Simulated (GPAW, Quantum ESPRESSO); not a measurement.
# Core-hole calculation of the B K edge in MgB2 (P6/mmm), part 2 of 5

Do two independent programs agree on the B K edge of MgB2 (P6/mmm)? The same cell and functional are run with XSpectra and with GPAW.

Quantum ESPRESSO 7.5 and GPAW 26.7.0; core-hole supercells, plane-wave PAW PBE.

So far. Step 2 (The field without a hole (Quantum ESPRESSO)): The mesh shows no gap, so the system is treated as a metal and the core electron is put at the Fermi level (neutral cell). Step 3 (Spectrum without a core hole, B atom 2 (Quantum …): Main maxima below 24 eV (height): 0.4 eV (0.42), 8.6 eV (1.06), 10.8 eV (1.25), 13.2 eV (1.46), 16.7 eV (2.04), 17.8 eV (1.88) and 22.2 eV (1.15). A K edge sees empty p states on the absorber.

### Step 6. The atom with a core hole (Quantum ESPRESSO)

Level of this step: all-electron atom with a core hole and its PAW potential, PBE, scalar-relativistic (Quantum ESPRESSO).

The frozen core must hold the hole, so the absorber gets a data set of its own.

Input file B.pbe-n-kjpaw-1sch.ld1.in:

```
&input
   title='B', zed=5., rel=1, iswitch=3, dft='PBE',
   config='1s1 2s2 2p1'
/
&inputp
   file_pseudopw='B.pbe-n-kjpaw-1sch.UPF', author='',
   lpaw=.true.,
   pseudotype=3,
   lloc=-1,
   rcloc=1.2,
   which_augfun='PSQ',
   rmatch_augfun_nc=.true.,
   nlcc=.true.,
   new_core_ps=.true.,
   rcore=0.9,
   tm=.true.,
   zval=4,
   lgipaw_reconstruction=.true., use_paw_as_gipaw=.true.
/
4
2S  1  0  2.00  0.00  1.00  1.20  0.0
2S  1  0  0.00  3.00  1.00  1.20  0.0
2P  2  1  1.00  0.00  1.00  1.40  0.0
2P  2  1  0.00  1.50  1.00  1.40  0.0
```

The run is started by

```
$ ld1.x < B.pbe-n-kjpaw-1sch.ld1.in > B.pbe-n-kjpaw-1sch.ld1.out
```

Log:

```text
     [... banner and references ...]
PAW data will be used for GIPAW calculation
     --------------------------- All-electron run ----------------------------

     B
     scalar relativistic calculation

     atomic number is  5.00
     dft =PBE   lsd =0 sic =0 latt =0  beta=0.20 tr2=1.0E-14
     Exchange-correlation= PBE
                           (   1   4   3   4   0   0   0)
     mesh =1059 r(mesh) = 101.04461 a.u. xmin = -7.00 dx = 0.01250
     1 Ry =  13.60569312 eV, c = 137.03599908

     n l     nl                  e(Ry)          e(Ha)          e(eV)
     1 0     1S 1( 1.00)       -17.2398        -8.6199      -234.5589
     2 0     2S 1( 2.00)        -1.7450        -0.8725       -23.7422
     2 1     2P 1( 1.00)        -1.2992        -0.6496       -17.6766

     final scf error:  7.0E-15 reached in  24 iterations

     Etot =     -33.986705 Ry,     -16.993352 Ha,    -462.412672 eV

     Ekin =      33.847929 Ry,      16.923964 Ha,     460.524531 eV
     Encl =     -76.249618 Ry,     -38.124809 Ha,   -1037.428905 eV
     Eh   =      13.307689 Ry,       6.653844 Ha,     181.060327 eV
     Exc  =      -4.892704 Ry,      -2.446352 Ha,     -66.568626 eV

     normalization and overlap integrals

     s(1S/1S) =  1.000000  <r> =   0.3092  <r2> =    0.1288  r(max) =   0.2025
     s(1S/2S) = -0.000101
     s(2S/2S) =  1.000000  <r> =   1.5671  <r2> =    2.9165  r(max) =   1.2720
     s(2P/2P) =  1.000000  <r> =   1.4985  <r2> =    2.7995  r(max) =   1.1225

     ------------------------ End of All-electron run ------------------------

     --------------------- Generating PAW atomic setup --------------------

      Generating local potential from pseudized AE potential:
      Matching radius rcloc =   1.2000

[...]
(   1   4   3   4   0   0   0)
     mesh =1059 r(mesh) = 101.04461 a.u. xmin = -7.00 dx = 0.01250
     1 Ry =  13.60569312 eV, c = 137.03599908

     n l     nl                  e(Ry)          e(Ha)          e(eV)
[...]
final scf error:  7.0E-15 reached in  24 iterations

     Etot =     -33.986705 Ry,     -16.993352 Ha,    -462.412672 eV

     Ekin =      33.847929 Ry,      16.923964 Ha,     460.524531 eV
     Encl =     -76.249618 Ry,     -38.124809 Ha,   -1037.428905 eV
     Eh   =      13.307689 Ry,       6.653844 Ha,     181.060327 eV
     Exc  =      -4.892704 Ry,      -2.446352 Ha,     -66.568626 eV

     normalization and overlap integrals

     s(1S/1S) =  1.000000  <r> =   0.3092  <r2> =    0.1288  r(max) =   0.2025
     s(1S/2S) = -0.000101
     s(2S/2S) =  1.000000  <r> =   1.5671  <r2> =    2.9165  r(max) =   1.2720
     s(2P/2P) =  1.000000  <r> =   1.4985  <r2> =    2.7995  r(max) =   1.1225

     ------------------------ End of All-electron run ------------------------

     ---------------------- Testing the pseudopotential ----------------------

     B
     scalar relativistic calculation

     atomic number is  5.00   valence charge is  4.00
     dft = SLA  PW   PBX  PBC   lsd =0 sic =0 latt =0  beta=0.20 tr2=1.0E-14
     mesh =1059 r(mesh) = 101.04461 xmin = -7.00 dx = 0.01250

     n l     nl             e AE (Ry)        e PS (Ry)    De AE-PS (Ry)
     1 0     2S   1( 2.00)       -1.74502       -1.74503        0.00001
     2 1     2P   1( 1.00)       -1.29921       -1.29921        0.00001

     eps = 5.7E-15  iter =  3

     Etot =     -33.986705 Ry,     -16.993352 Ha,    -462.412672 eV
     Etotps =   -12.040305 Ry,      -6.020152 Ha,    -163.816689 eV

     Ekin =       9.819446 Ry,       4.909723 Ha,     133.600368 eV
     Encl =     -22.258225 Ry,     -11.129113 Ha,    -302.838585 eV
     Ehrt =       5.291177 Ry,       2.645588 Ha,      71.990126 eV
     Ecxc =      -4.892702 Ry,      -2.446351 Ha,     -66.568599 eV
     (Ecc =      -0.191856 Ry,      -0.095928 Ha,      -2.610328 eV)

     ---------------------- End of pseudopotential test ----------------------
```

The job ended after 0.65 s (1 MPI rank of Arm Neoverse V1, shared host; peak memory 0.12 GiB).

### Step 7. Supercell with XCH, B atom 2 (Quantum ESPRESSO)

The holes are 6.4 Å apart. The excited electron is kept in the cell, where it fills the lowest empty states and screens the hole.

Input file scf.in:

```
&control
   calculation='scf', prefix='x', pseudo_dir='../pp', outdir='tmp', tprnfor=.true.
/
&system
   ibrav=0, nat=27, ntyp=3, nbnd=90
   ecutwfc=58, ecutrho=430
   occupations='smearing', smearing='mv', degauss=0.015
/
&electrons
   conv_thr=2.7e-07, electron_maxstep=120
   mixing_beta=0.5
/
ATOMIC_SPECIES
Mg 1.0 Mg.pbe-spnl-kjpaw.UPF
B0 1.0 B.pbe-n-kjpaw-1sch.UPF
B 1.0 B.pbe-n-kjpaw.UPF
CELL_PARAMETERS angstrom
  -4.62750000 2.67168837 -3.52300000
  -4.62750000 -2.67168837 3.52300000
  0.00000000 5.34337674 3.52300000
ATOMIC_POSITIONS crystal
Mg   0.00000000 0.00000000 0.00000000
Mg   0.33333333 0.33333333 0.00000000
Mg   0.33333333 0.00000000 0.33333333
Mg   0.66666667 0.66666667 0.00000000
Mg   0.00000000 0.66666667 0.33333333
Mg   0.66666667 0.33333333 0.33333333
Mg   0.00000000 0.33333333 0.66666667
Mg   0.66666667 0.00000000 0.66666667
Mg   0.33333333 0.66666667 0.66666667
B0   0.72222222 0.94444444 0.27777778
B    0.05555556 0.27777778 0.27777778
B    0.05555556 0.94444444 0.61111111
B    0.38888889 0.61111111 0.27777778
B    0.72222222 0.61111111 0.61111111
B    0.38888889 0.27777778 0.61111111
B    0.72222222 0.27777778 0.94444444
B    0.38888889 0.94444444 0.94444444
B    0.05555556 0.61111111 0.94444444
B    0.94444444 0.05555556 0.38888889
B    0.27777778 0.38888889 0.38888889
B    0.27777778 0.05555556 0.72222222
B    0.61111111 0.72222222 0.38888889
B    0.94444444 0.72222222 0.72222222
B    0.61111111 0.38888889 0.72222222
B    0.94444444 0.38888889 0.05555556
B    0.61111111 0.05555556 0.05555556
B    0.27777778 0.72222222 0.05555556
K_POINTS automatic
4 4 4 0 0 0
```

The run is started by

```
$ OMP_NUM_THREADS=1 mpirun --oversubscribe --bind-to none -np 4 pw.x -nk 4 -in scf.in > scf.out
```

Log:

```text
     [... banner and references ...]
[banner, memory and clock lines left out]
using ibrav=0 with symmetry is DISCOURAGED, use correct ibrav instead

     G-vector sticks info

     bravais-lattice index     =            0
     lattice parameter (alat)  =      12.0947  a.u.
     unit-cell volume          =    1763.5701 (a.u.)^3
     number of atoms/cell      =           27
     number of atomic types    =            3
     number of electrons       =       145.00
     number of Kohn-Sham states=           90
     kinetic-energy cutoff     =      58.0000  Ry
     charge density cutoff     =     430.0000  Ry
     scf convergence threshold =      2.7E-07
     mixing beta               =       0.5000
     number of iterations used =            8  plain     mixing
     Exchange-correlation= SLA  PW   PBX  PBC
                           (   1   4   3   4   0   0   0)

     celldm(1)=  12.094720  celldm(2)=   0.000000  celldm(3)=   0.000000
     celldm(4)=   0.000000  celldm(5)=   0.000000  celldm(6)=   0.000000

     crystal axes: (cart. coord. in units of alat)
               a(1) = (  -0.723019   0.417435  -0.550447 )
               a(2) = (  -0.723019  -0.417435   0.550447 )
               a(3) = (   0.000000   0.834870   0.550447 )

     reciprocal axes: (cart. coord. in units 2 pi/alat)
               b(1) = ( -0.691545  0.399264 -0.605568 )
               b(2) = ( -0.691545 -0.399264  0.605568 )
               b(3) = (  0.000000  0.798528  0.605568 )

     PseudoPot. #1 for Mg:     Pseudo is Projector augmented-wave + core cor, Zval = 10.0

     ../pp/B.pbe-n-kjpaw-1sch.UPF
     Pseudo is Projector augmented-wave + core cor, Zval =  4.0
[...]
ethr =  7.59E-10,  avg # of iterations =  4.0

     negative rho (up, down):  5.982E-03 0.000E+00

     End of self-consistent calculation

          k = 0.0000 0.0000 0.0000 ( 13121 PWs)   bands (ev):

   -66.2124 -66.2111 -66.2111 -66.2018 -66.2006 -66.2006 -66.0932 -66.0919
   -66.0919 -32.9811 -32.9745 -32.9745 -32.9697 -32.9651 -32.9651 -32.9644
   -32.9597 -32.9597 -32.9466 -32.9465 -32.9465 -32.9406 -32.9385 -32.9385
[...]
10.7862  10.7862  10.8721  10.9383  10.9969  10.9969  11.0166  11.0166
    11.0274  13.8264  14.4151  14.4151  14.5905  14.5905  14.6002  15.0091
    15.0091  15.1911

     [... bands of 12 further k-points ...]

     the Fermi energy is     8.9825 ev

!    total energy              =   -1481.25809895 Ry
     total all-electron energy =     -4486.705820 Ry
     estimated scf accuracy    <       0.00000014 Ry
     smearing contrib. (-TS)   =       0.00358065 Ry
     internal energy E=F+TS    =   -1481.26167960 Ry

     The total energy is F=E-TS. E is the sum of the following terms:
     one-electron contribution =    -808.90498803 Ry
     hartree contribution      =     436.57002405 Ry
     xc contribution           =    -212.50231651 Ry
     ewald contribution        =    -670.69821358 Ry
     one-center paw contrib.   =    -225.72618553 Ry

     convergence has been achieved in  11 iterations

     negative rho (up, down):  5.982E-03 0.000E+00

     Forces acting on atoms (cartesian axes, Ry/au):

     atom    1 type  1   force =    -0.00017263   -0.00009967   -0.00169355
     atom    2 type  1   force =     0.00000000    0.00031612    0.00098565
     atom    3 type  1   force =    -0.00014303    0.00008258    0.00068680
[...]
atom   26 type  3   force =    -0.00000000    0.03450314   -0.00207869
     atom   27 type  3   force =    -0.00007610    0.00004393    0.00259140

     Total force =     0.064364     Total SCF correction =     0.000394

     XML data file, charge density, pseudopotentials, collected wavefunctions
```

Run time: 2.3 min. Hardware: 4 MPI ranks; peak memory 0.43 GiB.

Energy with the hole: -61044.743 eV, cores included.

(Continued in part 3 of 5.)

[Banner, clock and machine lines of the logs are left out without a mark of their own.]

[Logs are printed without paths, hosts, clocks, repeated set-up lines and the standing remarks that a program may print on its own settings, such as how far it seeks lower states.]

[Hosts, paths, dates, database ids (printed as entryN), source tags and the programs' standing remarks are cut or masked in the printed files.]

[Lists of maxima count a maximum above −3 eV only where it reaches 4 % of the highest in the window and stands out from its surroundings by 2 % of it (1.5 % where it reaches 55 %); shoulders and weaker maxima are passed over, and of the rest the first, up to two pre-edge ones and the few strongest are named.]
